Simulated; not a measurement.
```
BeHg2 (built on the sites of a database entry of CaHg2): from the cell to its ph
1.0
     4.95309    0.00000    0.00000
    -2.47654    4.28950    0.00000
     0.00000    0.00000    2.74263
Be Hg
1 2
Direct
  0.00000 0.00000 0.00000
  0.33333 0.66667 0.50000
  0.66667 0.33333 0.50000
# method: DFT PBEsol, scalar-relativistic, plane waves, PAW
# program: unnamed code
# settings of one run: cutoff 420 eV, 12×12×16 k-mesh, 3×3×4 q-mesh, Methfessel-Paxton occupations, smearing width 0.2 eV
# cost: 5 runs, 7.5 min in all on 8 threads of AMD EPYC 9R45, shared host (the runs of this entry)
# notes: The structure was built from a prototype and need not be the compound’s stable phase. The program’s warnings: phonon interpolation lacks quadrupole term and vibrations at or below zero. With no gap, or one that is small against the smearing, the frequencies hang on the k mesh and the smearing, most of all near Kohn anomalies. Spin-orbit coupling is left out, which can matter for the heavy elements here. The starting cell was built on a prototype and not taken from a measurement, so the phase need not exist. These are harmonic frequencies at zero temperature: anharmonic shifts, linewidths and thermal expansion are left out.
# space group after relaxation (within 0.01 Å): P6/mmm
# volume per atom: 19.4 Å³
# electronic character: no gap on this mesh
# highest optical mode at the zone centre (no LO-TO term): 105 cm⁻¹
# lowest optical zone-centre mode: -119 cm⁻¹
# lowest mode on the q mesh (acoustic modes at Γ apart): -173 cm⁻¹
# highest frequency on the path or at a solved wavevector: 166 cm⁻¹
# imaginary modes on the 3×3×4 q mesh: yes
```

[Logs are printed without paths, hosts, clocks, repeated set-up lines and the standing remarks that a program may print on its own settings, such as how far it seeks lower states.]

[Hosts, paths, dates, database ids (printed as entryN), source tags and the programs' standing remarks are cut or masked in the printed files.]
